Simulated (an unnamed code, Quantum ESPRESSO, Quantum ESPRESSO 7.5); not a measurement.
**1T-TiO2, 2 layers, AB stacking in a field-effect set-up**

How rigid are the bands of 1T-TiO2, 2 layers, AB stacking under field-effect doping?

Program: Quantum ESPRESSO 7.5. Level of theory: plane-wave DFT, PBE, GBRV ultrasoft pseudopotentials (geometry by the unnamed code with PAW datasets; geometry under PBE-D3(BJ)). Results are calculated unless marked as measured.

### 1. Set-up

The cell holds 6 atoms: 4 O and 2 Ti. Its edges and angles: a = 2.990 Å, b = 2.990 Å, c = 30.222 Å, α = 90.0°, β = 90.0°, γ = 120.0°. It derives from TiO2. Vacuum lies along c.

This sheet is a model structure: its symmetry is held, and its stability is not tested here.

### 2. Relaxation with the unnamed code

A relaxation in the unnamed code fixes the structure of this slab for the runs on it.

input.yaml reads:

```yaml
crystal:
  lattice:
    - [2.99, 0.0, 0.0]
    - [-1.495, 2.5894159573, 0.0]
    - [0.0, 0.0, 30.2223842461]
  atoms:
    - { symbol: O, position: [0.6666666667, 0.3333333333, 0.363968637] }
    - { symbol: Ti, position: [0.0, 0.0, 0.4046866707] }
    - { symbol: O, position: [0.3333333333, 0.6666666667, 0.4454047045] }
    - { symbol: O, position: [0.0, 0.0, 0.5545952955] }
    - { symbol: Ti, position: [0.3333333333, 0.6666666667, 0.5953133293] }
    - { symbol: O, position: [0.6666666667, 0.3333333333, 0.636031363] }
kpoints:
  mp_grid: { grid: [12, 12, 1] }
hamiltonian:
  xc: pbe
  dispersion: d3bj
scf:
  occupations: { method: fermi_dirac, width: 0.05 }
  convergence: { dr2_threshold: 1.0e-08 }
efield:
  axis: 3
  dipole_correction: true
  ramp_position: 0.97
  ramp_width: 0.04
relax:
  f_tol: 0.01
  cell: { fix: [c, alpha, beta] }
output:
  write_potential: true
  write_density: true
  volumetric_format: npy
```

On the command line:

```sh
$ dft run input.yaml --threads 4 --pin off --max-ram 8192MiB --backend cpu --events-out ev --progress --plain --runs-dir out
```

Numbers of over 12 decimals in the logs are rounded to 6 here.

The program printed:

```text
Warning: relax.cell: scf.convergence.dr2_threshold = 1e-8 eV is looser than the 6e-10 eV advised for a relaxation that steers and ends on the stress (1e-10 eV for each atom of the cell: 6). What an SCF threshold leaves in a stress goes as its square root, and in the free energy as the threshold itself, and one threshold admits the most on a small cell: [figures from the program's tests cut] Set scf.convergence.dr2_threshold to 6e-10 eV or tighter. The threshold is an SCF's pass mark: one that does not reach it within its budget of iterations ends unconverged, or closes short of it on a stop that the run arms, and scf.convergence.dr2_threshold's page says what that costs each kind of run
Engine: dft, aarch64-unknown-linux-gnu
Pseudopotentials: kind: paw
Pseudopotential: O, paw, valence charge 6, recommended cutoff 420 eV (normal), O.paw
Pseudopotential: Ti, paw, valence charge 12, recommended cutoff 420 eV (normal), Ti.paw
Functional definition: PBE
  parameter kappa = 0.804
  parameter beta = 0.066725
  exchange = pbe_x(kappa = kappa, mu = beta*pi^2/3)
  correlation = pbe_c(beta = beta)
Crystal: 6 atoms, lattice volume = 233.992 Å³
Basis set: ecut = 420 eV, 4433 PW (Γ), exchange–correlation on 40×40×432 points (8 copies of the dense FFT grid, shifted against one another)
Bands: 30, of which v1, the nominal top of the filled ones, is band 24 counted from 1 (23 counted from 0)
Symmetry: 6 space group operations
k-points: 19 of 144 (time reversal used)
Non-local potential: O, projectors of the file, l = 0: 2, l = 1: 2, l = 2: 1
Non-local potential: Ti, projectors of the file, l = 0: 3, l = 1: 2, l = 2: 3, l = 3: 1
PAW form: soft (Blöchl's): semilocal exchange-correlation on the pseudo side does not see the compensation charge
PAW one-centre angular grid: O, 110 points (default); XC on 64 Gauss nodes
PAW one-centre angular grid: Ti, 590 points (default); XC on 64 Gauss nodes
Initial density: superposition of atomic densities (neutral atoms: chi_scale 0, normalization atom), corrected by the library's trained network
Initial wavefunctions: pseudopotential atomic-orbital guess
Functional: x = pbe(κ = 0.804, μ = 0.219515), c = pbe(β = 0.066725)
SCF iter   1: F=—  HF=-7275.119488 eV  |F-HF|=—  |Δ(HF+E_count)|=         —  Δρ=3.00e-3  dr2=3.20e-2  ethr=1.77e-3  p=-0.000 e·Å  D=-1.26e-6 V/Å  ΔV_dip=0.00 eV  dr2_dipole=2.77e-8  V_vac-E_F(+/−)=8.18/8.18 eV  ⟨swp⟩=6.6  Hψ=2687  notcnv=0
efield: sawtooth ramp at fractional position 0.9700 (set: `efield.ramp_position`, or a place that a band, a saddle search or an elastic batch's reference lends), width 0.0400; the density the first Hamiltonian is built on has a dipole p = -0.000 e·Å; the dipole correction subtracts the counter field D = -1.26e-6 V/Å, which shifts the + side's vacuum level by +0.00 eV against the − side's; the planar-averaged density in the ramp window peaks in size at 2.9e-6 e/Å³
preconditioner: auto → Resta (q_TF=auto, 2.095 Å⁻¹)  ε∞=3.8  [insulator: Δε(μ)=1.643 eV  Ē_g=8.199 eV  σ=0.050 eV  W_gap=1.00  n_scr=20 (ndim 8)  ℏωp=13.7 eV  f_vac=0.664  D(μ)=0.00/eV (n_scr^D=0)  ε∞_Penn≈3.8  vacuum switching on, ρ_ref=4.9e-3 e/Å³]
SCF iter   2: F=—  HF=-7275.122567 eV  |F-HF|=—  |Δ(HF+E_count)|=   3.08e-3  Δρ=4.28e-3  dr2=5.71e-2  ethr=6.67e-5  p=-0.000 e·Å  D=-2.80e-5 V/Å  ΔV_dip=0.00 eV  dr2_dipole=8.98e-8  V_vac-E_F(+/−)=8.07/8.07 eV  ⟨swp⟩=2.1  Hψ=1063  notcnv=0  defer=13
SCF iter   3: F=—  HF=-7275.116248 eV  |F-HF|=—  |Δ(HF+E_count)|=   6.32e-3  Δρ=8.20e-4  dr2=1.43e-3  ethr=6.67e-5  p=-0.000 e·Å  D=-6.08e-6 V/Å  ΔV_dip=0.00 eV  dr2_dipole=7.05e-12  V_vac-E_F(+/−)=8.10/8.10 eV  ⟨swp⟩=2.0  Hψ=867  notcnv=0  defer=13
SCF iter   4: F=—  HF=-7275.116722 eV  |F-HF|=—  |Δ(HF+E_count)|=   4.74e-4  Δρ=2.96e-4  dr2=2.24e-4  ethr=2.98e-6  p=0.000 e·Å  D=1.65e-6 V/Å  ΔV_dip=-0.00 eV  dr2_dipole=3.48e-11  V_vac-E_F(+/−)=8.05/8.05 eV  ⟨swp⟩=2.3  Hψ=942  notcnv=0  defer=13
SCF iter   5: F=—  HF=-7275.116746 eV  |F-HF|=—  |Δ(HF+E_count)|=   2.35e-5  Δρ=2.57e-4  dr2=2.88e-4  ethr=4.66e-7  p=0.000 e·Å  D=3.42e-6 V/Å  ΔV_dip=-0.00 eV  dr2_dipole=1.11e-9  V_vac-E_F(+/−)=8.05/8.05 eV  ⟨swp⟩=2.0  Hψ=795  notcnv=0  defer=13
SCF iter   6: F=—  HF=-7275.116725 eV  |F-HF|=—  |Δ(HF+E_count)|=   2.12e-5  Δρ=1.14e-4  dr2=5.06e-5  ethr=4.66e-7  p=0.000 e·Å  D=9.06e-7 V/Å  ΔV_dip=-0.00 eV  dr2_dipole=9.16e-11  V_vac-E_F(+/−)=8.05/8.05 eV  ⟨swp⟩=1.7  Hψ=609  notcnv=0  defer=13
SCF iter   7: F=—  HF=-7275.116763 eV  |F-HF|=—  |Δ(HF+E_count)|=   3.85e-5  Δρ=1.31e-5  dr2=6.94e-7  ethr=1.05e-7  p=0.000 e·Å  D=5.15e-7 V/Å  ΔV_dip=-0.00 eV  dr2_dipole=1.27e-11  V_vac-E_F(+/−)=8.04/8.04 eV  ⟨swp⟩=2.0  Hψ=759  notcnv=0  defer=13
SCF iter   8: F=—  HF=-7275.116889 eV  |F-HF|=—  |Δ(HF+E_count)|=   1.26e-4  Δρ=1.26e-5  dr2=6.91e-7  ethr=1.45e-9  p=-0.000 e·Å  D=-1.43e-6 V/Å  ΔV_dip=0.00 eV  dr2_dipole=1.24e-9  V_vac-E_F(+/−)=8.04/8.04 eV  ⟨swp⟩=2.9  Hψ=1089  notcnv=0  defer=13
SCF iter   9: F=—  HF=-7275.116889 eV  |F-HF|=—  |Δ(HF+E_count)|=   1.27e-8  Δρ=9.33e-6  dr2=3.01e-7  ethr=1.44e-9  p=0.000 e·Å  D=8.82e-6 V/Å  ΔV_dip=-0.00 eV  dr2_dipole=1.35e-8  V_vac-E_F(+/−)=8.04/8.04 eV  ⟨swp⟩=2.0  Hψ=746  notcnv=0  defer=13
SCF iter  10: F=-7275.116889 eV  HF=-7275.116889 eV  |F-HF|=4.87e-10  |Δ(HF+E_count)|=   3.31e-8  Δρ=1.12e-6  dr2=2.20e-9  ethr=2.08e-11  p=0.000 e·Å  D=6.41e-7 V/Å  ΔV_dip=-0.00 eV  dr2_dipole=2.49e-11  V_vac-E_F(+/−)=8.04/8.04 eV  ⟨swp⟩=8.9  Hψ=4281  notcnv=0
SCF 1 converged in 10 iterations: F = -7275.116889 eV  dr2 = 2.20e-9
  greatest PAW one-centre occupation: 0.999 electrons in one spin orbital (limit 2), on the Ti atom at site 4 (counted from 0), in its partial waves of l = 0
relax step   1: F+E_penalty+E_count = -7275.11688901 eV  Δ(F+E_penalty+E_count) = +0.000e0 eV  max|allowed force component| = 4.196e0 eV/Å  Δτ_max = 0.0000 Å  P = -8.457 GPa  Ω = 233.992 Å³  fix = [c, alpha, beta]  reactions: c -14.392 GPa  (10 SCF iters, accepted)
Crystal: 6 atoms, lattice volume = 236.239 Å³
Basis set: ecut = 420 eV, 4481 PW (Γ), exchange–correlation on 40×40×432 points (8 copies of the dense FFT grid, shifted against one another)
Initial density: handed on by an earlier stage of this run
Initial wavefunctions: those handed on with the density
iter 1 solved again at ethr=1.51e-3 eV; its pass at ethr=3.10e-3 eV (dr2=7.26e-1 eV) is discarded
[...]
relax step   5: F+E_penalty+E_count = -7277.62799066 eV  Δ(F+E_penalty+E_count) = -3.663e-2 eV  max|allowed force component| = 9.838e-2 eV/Å  Δτ_max = 0.1950 Å  P = -0.360 GPa  Ω = 232.351 Å³  energy of the carried Pulay correction = +2.161e-3 eV  fix = [c, alpha, beta]  reactions: c -0.494 GPa  (12 SCF iters, accepted)
[...]
relax step   6: F+E_penalty+E_count = -7277.64511205 eV  Δ(F+E_penalty+E_count) = -1.712e-2 eV  max|allowed force component| = 9.083e-2 eV/Å  Δτ_max = 0.1982 Å  P = -0.016 GPa  Ω = 232.032 Å³  energy of the carried Pulay correction = +2.583e-3 eV  fix = [c, alpha, beta]  reactions: c -0.052 GPa  (12 SCF iters, accepted)
[...]
relax step   7: F+E_penalty+E_count = -7277.64503977 eV  Δ(F+E_penalty+E_count) = +7.228e-5 eV  max|allowed force component| = 3.183e-2 eV/Å  Δτ_max = 0.0233 Å  P = -0.039 GPa  Ω = 232.808 Å³  energy of the carried Pulay correction = +1.558e-3 eV  fix = [c, alpha, beta]  reactions: c +0.101 GPa  (8 SCF iters, accepted)
[...]
relax step   8: F+E_penalty+E_count = -7277.64620624 eV  Δ(F+E_penalty+E_count) = -1.166e-3 eV  max|allowed force component| = 2.599e-3 eV/Å  Δτ_max = 0.0131 Å  P = +0.004 GPa  Ω = 232.274 Å³  energy of the carried Pulay correction = +2.263e-3 eV  fix = [c, alpha, beta]  reactions: c +0.019 GPa  (8 SCF iters, accepted)
Initial wavefunctions: pseudopotential atomic-orbital guess (no wavefunctions were taken with the density)
iter 1 solved again at ethr=2.53e-7 eV; its pass at ethr=3.10e-3 eV (dr2=1.21e-4 eV) is discarded
SCF iter   1: F=—  HF=-7277.644149 eV  |F-HF|=—  |Δ(HF+E_count)|=         —  Δρ=3.58e-5  dr2=4.64e-7  ethr=2.53e-7  p=0.000 e·Å  D=2.61e-6 V/Å  ΔV_dip=-0.00 eV  dr2_dipole=7.30e-11  V_vac-E_F(+/−)=6.88/6.88 eV  ⟨swp⟩=4.1  Hψ=4587  notcnv=0
efield: sawtooth ramp at fractional position 0.9700 (set: `efield.ramp_position`, or a place that a band, a saddle search or an elastic batch's reference lends), width 0.0400; the density the first Hamiltonian is built on has a dipole p = 0.000 e·Å; the dipole correction subtracts the counter field D = 2.61e-6 V/Å, which shifts the + side's vacuum level by -0.00 eV against the − side's; the planar-averaged density in the ramp window peaks in size at 3.3e-6 e/Å³
preconditioner: auto → Resta (q_TF=auto, 2.098 Å⁻¹)  ε∞=3.2  [insulator: Δε(μ)=2.621 eV  Ē_g=9.348 eV  σ=0.050 eV  W_gap=1.00  n_scr=20 (ndim 8)  ℏωp=13.8 eV  f_vac=0.698  D(μ)=0.00/eV (n_scr^D=0)  ε∞_Penn≈3.2  vacuum switching on, ρ_ref=6.3e-3 e/Å³]
SCF iter   2: F=—  HF=-7277.644176 eV  |F-HF|=—  |Δ(HF+E_count)|=   2.68e-5  Δρ=1.85e-5  dr2=3.29e-7  ethr=9.67e-10  p=0.000 e·Å  D=9.36e-7 V/Å  ΔV_dip=-0.00 eV  dr2_dipole=7.43e-11  V_vac-E_F(+/−)=6.88/6.88 eV  ⟨swp⟩=3.0  Hψ=1136  notcnv=0
SCF iter   3: F=—  HF=-7277.644176 eV  |F-HF|=—  |Δ(HF+E_count)|=   1.41e-7  Δρ=1.19e-5  dr2=1.64e-7  ethr=6.85e-10  p=0.000 e·Å  D=2.64e-6 V/Å  ΔV_dip=-0.00 eV  dr2_dipole=5.72e-11  V_vac-E_F(+/−)=6.88/6.88 eV  ⟨swp⟩=2.1  Hψ=828  notcnv=0
SCF iter   4: F=-7277.644176 eV  HF=-7277.644176 eV  |F-HF|=2.53e-9  |Δ(HF+E_count)|=   2.87e-8  Δρ=1.86e-6  dr2=1.91e-9  ethr=2.08e-11  p=0.000 e·Å  D=1.89e-6 V/Å  ΔV_dip=-0.00 eV  dr2_dipole=5.87e-13  V_vac-E_F(+/−)=6.88/6.88 eV  ⟨swp⟩=10.5  Hψ=4590  notcnv=0
SCF 9 converged in 4 iterations: F = -7277.644176 eV  dr2 = 1.91e-9
relax step   9: F+E_penalty+E_count = -7277.64417617 eV  Δ(F+E_penalty+E_count) = +2.030e-3 eV  max|allowed force component| = 2.564e-3 eV/Å  Δτ_max = 0.0000 Å  P = -0.017 GPa  Ω = 232.274 Å³  fix = [c, alpha, beta]  reactions: c +0.010 GPa  stress off target by 3.11e-2 GPa on what of the cell is left free  SCF on the basis re-selected at this cell (its energy is not comparable with the rows above)  (4 SCF iters)
basis re-selected at this cell: Δ(F+E_penalty+E_count) = +2.030e-3 eV, ΔP = -0.022 GPa vs the last step (what re-selecting the basis moved, of the pressure what is left beyond the Pulay correction that the steps carried, after the strain that the cell walked since its last selection, with what the two solves' SCF thresholds leave and, on support functions, any second-order correction that the steps lacked; it is no m [...]
WARN: The output density's exchange-correlation potential varies sharply where the density is thin. Do not read a vacuum level from v_tot or v_xc, or from such a field of the output density. On a cell that repeats whose density bears no net charge and no dipole along the vacuum's axis use v_es (v_loc + v_h of the components); under efield.dipole_correction with no amplitude use v_es + v_field, which holds any externa [...]
SCF converged after 4 iterations
Free energy (F): -7277.644176 eV
Harris-Foulkes:  -7277.644176 eV  (|F-HF|=2.53e-9)
Internal energy: -7277.644176 eV  (E = F + TS)
E sigma→0 (E₀):  -7277.644176 eV
Fermi energy:    -2.367086 eV
Dipole field:    D = 0.000003 V/Å  (p = 0.000004 e·Å, saw-weighted, corrected)
Work function:   Φ+ = 6.8761 eV   Φ− = 6.8762 eV
Levels:          The Fermi level and band energies are counted from a zero that moves with the ramp; work functions are not
--- Per-component energies (eV) ---
  E_band       = -981.549421
  E_kinetic    = 1245.870315
  E_local      = -76092.865409  (includes V_loc(G=0)·N_el)
  E_nonlocal   = 196.773047
  E_hartree    = 37384.014436
  E_xc         = -492.638795
  E_vxc        = -623.840777  (∫ρ·V_xc dr)
  E_paw        = -2721.637657  (= ΣΔE_a)
  E_vpaw       = -475.520991  (= ΣTr[D̂ρ^β])
  E_aug_tail   = 0.010242  (compensation charges beyond the density's cutoff)
  E_efield     = 0.000000  (sawtooth field / dipole correction)
  E_vefield    = -0.000041  (∫n·V_field dr)
  E_ewald      = 33203.876184
  E_disp       = -1.046538  (pairwise vdW)
  E_smearing   = -0.000000  (= −TS)
  E_closure    = 0.000000  (closes the sum)
  Σ components = -7277.644176   (vs F -7277.644176, Δ=0.00e0)
--- Forces (eV/Å), atoms counted from 1 ---
  atom   1  O     -0.00000000     0.00000000    -0.00159529
  atom   2  Ti     0.00000000    -0.00000000    -0.00256255
  atom   3  O      0.00000000    -0.00000000     0.00164385
  atom   4  O     -0.00000000     0.00000000    -0.00164520
  atom   5  Ti    -0.00000000     0.00000000     0.00256428
  atom   6  O      0.00000000    -0.00000000     0.00159374
  max |Σ_I F_I| component: 1.18e-6 eV/Å
--- Stress (GPa, compression-positive) ---
       -0.031121       0.000000      -0.000000
        0.000000      -0.031121       0.000000
       -0.000000       0.000000       0.010395
  P = ⅓ Tr σ = -0.0173 GPa (-0.173 kbar)
--- Band table (eV; the first three rows and the last of 19) ---
  k-point 0: bands = [... 20 lower, -4.0210, -4.0210, -3.9776, -3.9776, -1.0846, -1.0846, -1.0772, -1.0772, ... 2 higher]
  k-point 1: bands = [... 20 lower, -4.3295, -4.1805, -4.1299, -3.9316, -0.9860, -0.9732, -0.9191, -0.9055, ... 2 higher]
  k-point 2: bands = [... 20 lower, -4.5256, -4.4647, -4.1967, -3.7670, -0.8359, -0.7813, -0.5576, -0.5402, ... 2 higher]
  k-point 18: bands = [... 20 lower, -5.2738, -5.2451, -4.8046, -4.8046, -0.8572, -0.8572, 0.1958, 0.2037, ... 2 higher]
--- Relaxed structure (8 steps of the walk, 8 accepted, 1 SCFs on fresh bases) ---
  F+E_penalty+E_count = -7277.64417617 eV   max|allowed force component| = 2.564e-3 eV/Å   (the final SCF, on the basis selected at the relaxed cell)
  cell:  # Å, volume = 232.2738 Å³
    - [2.978999, -4.071006973963545e-19, 0]
    - [-1.489500, 2.579889, 0]
    - [0, 0, 30.2223842461]
  atoms:
    - { symbol: O, position: [0.666667, 0.333333, 0.393907] }
    - { symbol: Ti, position: [2.3874950124704194e-17, 0, 0.425962] }
    - { symbol: O, position: [0.333333, 0.666667, 0.457778] }
    - { symbol: O, position: [-1.3885226610437116e-17, 0, 0.542222] }
    - { symbol: Ti, position: [0.333333, 0.666667, 0.574038] }
    - { symbol: O, position: [0.666667, 0.333333, 0.606093] }
```

Run time: 34 s. Hardware: 4 threads of Arm Neoverse V1, shared host; peak memory 0.55 GiB; 2.2 min of CPU time.

Relaxation path:

| step | energy less that of the first step (eV) | largest force component (eV/Å) | pressure (GPa) | volume (Å³) |
| --- | --- | --- | --- | --- |
| 1 | 0.0000 | 4.1960 | -8.46 | 233.99 |
| 2 | -2.1481 | 1.5278 | -3.89 | 236.24 |
| 3 | -2.3865 | 0.7056 | 2.27 | 227.24 |
| 4 | -2.4745 | 0.0703 | -0.28 | 232.14 |
| 5 | -2.5111 | 0.0984 | -0.36 | 232.35 |
| 6 | -2.5282 | 0.0908 | -0.02 | 232.03 |
| 7 | -2.5282 | 0.0318 | -0.04 | 232.81 |
| 8 | -2.5293 | 0.0026 | 0.00 | 232.27 |
| 9* | -2.5273 | 0.0026 | -0.02 | 232.27 |

Relaxation steps marked * repeat the geometry before them on a plane-wave basis chosen anew for their cell, so energy and pressure can jump there.

Forces are held to the 6 operations that the run works with; a distortion that breaks them can't arise in this run.

```
cell as run  before  after  change
      a (Å)   2.990  2.979  -0.4 %
      b (Å)   2.990  2.979  -0.4 %
```

The atoms that moved most (Å, along periodic axes as changes of fractional coordinates times the final cell, across vacuum about the mean position):

| atom | dx | dy | dz | length |
| --- | --- | --- | --- | --- |
| O1 | 0.000 | 0.000 | 0.905 | 0.905 |
| O6 | 0.000 | 0.000 | -0.905 | 0.905 |
| Ti5 | 0.000 | 0.000 | -0.643 | 0.643 |
| Ti2 | 0.000 | 0.000 | 0.643 | 0.643 |
| O3 | 0.000 | 0.000 | 0.374 | 0.374 |
| O4 | 0.000 | 0.000 | -0.374 | 0.374 |

The relaxed structure:

```xyz
6
Lattice="2.9790 0.0000 0.0000 -1.4895 2.5799 0.0000 0.0000 0.0000 30.2224" Properties=species:S:1:pos:R:3
O     1.4895    0.8600   11.9048
Ti    0.0000    0.0000   12.8736
O     0.0000    1.7199   13.8351
O     0.0000    0.0000   16.3872
Ti    0.0000    1.7199   17.3488
O     1.4895    0.8600   18.3176
```

Numbers from this step:

| Property | Result |
| --- | --- |
| free energy | -7277.6442 eV |
| Fermi energy | -2.367 eV |
| gap by band count | 2.621 eV |
| symmetry operations | 6 |
| dipole along the normal | 3.65e-6 e·Å |
| vacuum level at the upper face over a Fermi level inside the gap | 6.876 eV |
| vacuum level at the lower face over a Fermi level inside the gap | 6.876 eV |

(Part 1 of 9 ends here.)

[Logs are printed without paths, hosts, clocks, repeated set-up lines and the standing remarks that a program may print on its own settings, such as how far it seeks lower states.]

[Hosts, paths, dates, database ids (printed as entryN), source tags and the programs' standing remarks are cut or masked in the printed files.]

[Maps of the electrostatic potential energy from the unnamed code leave out the sawtooth potential of an applied field or a dipole correction, so their vacuum need not be flat; planar profiles and work functions include it.]
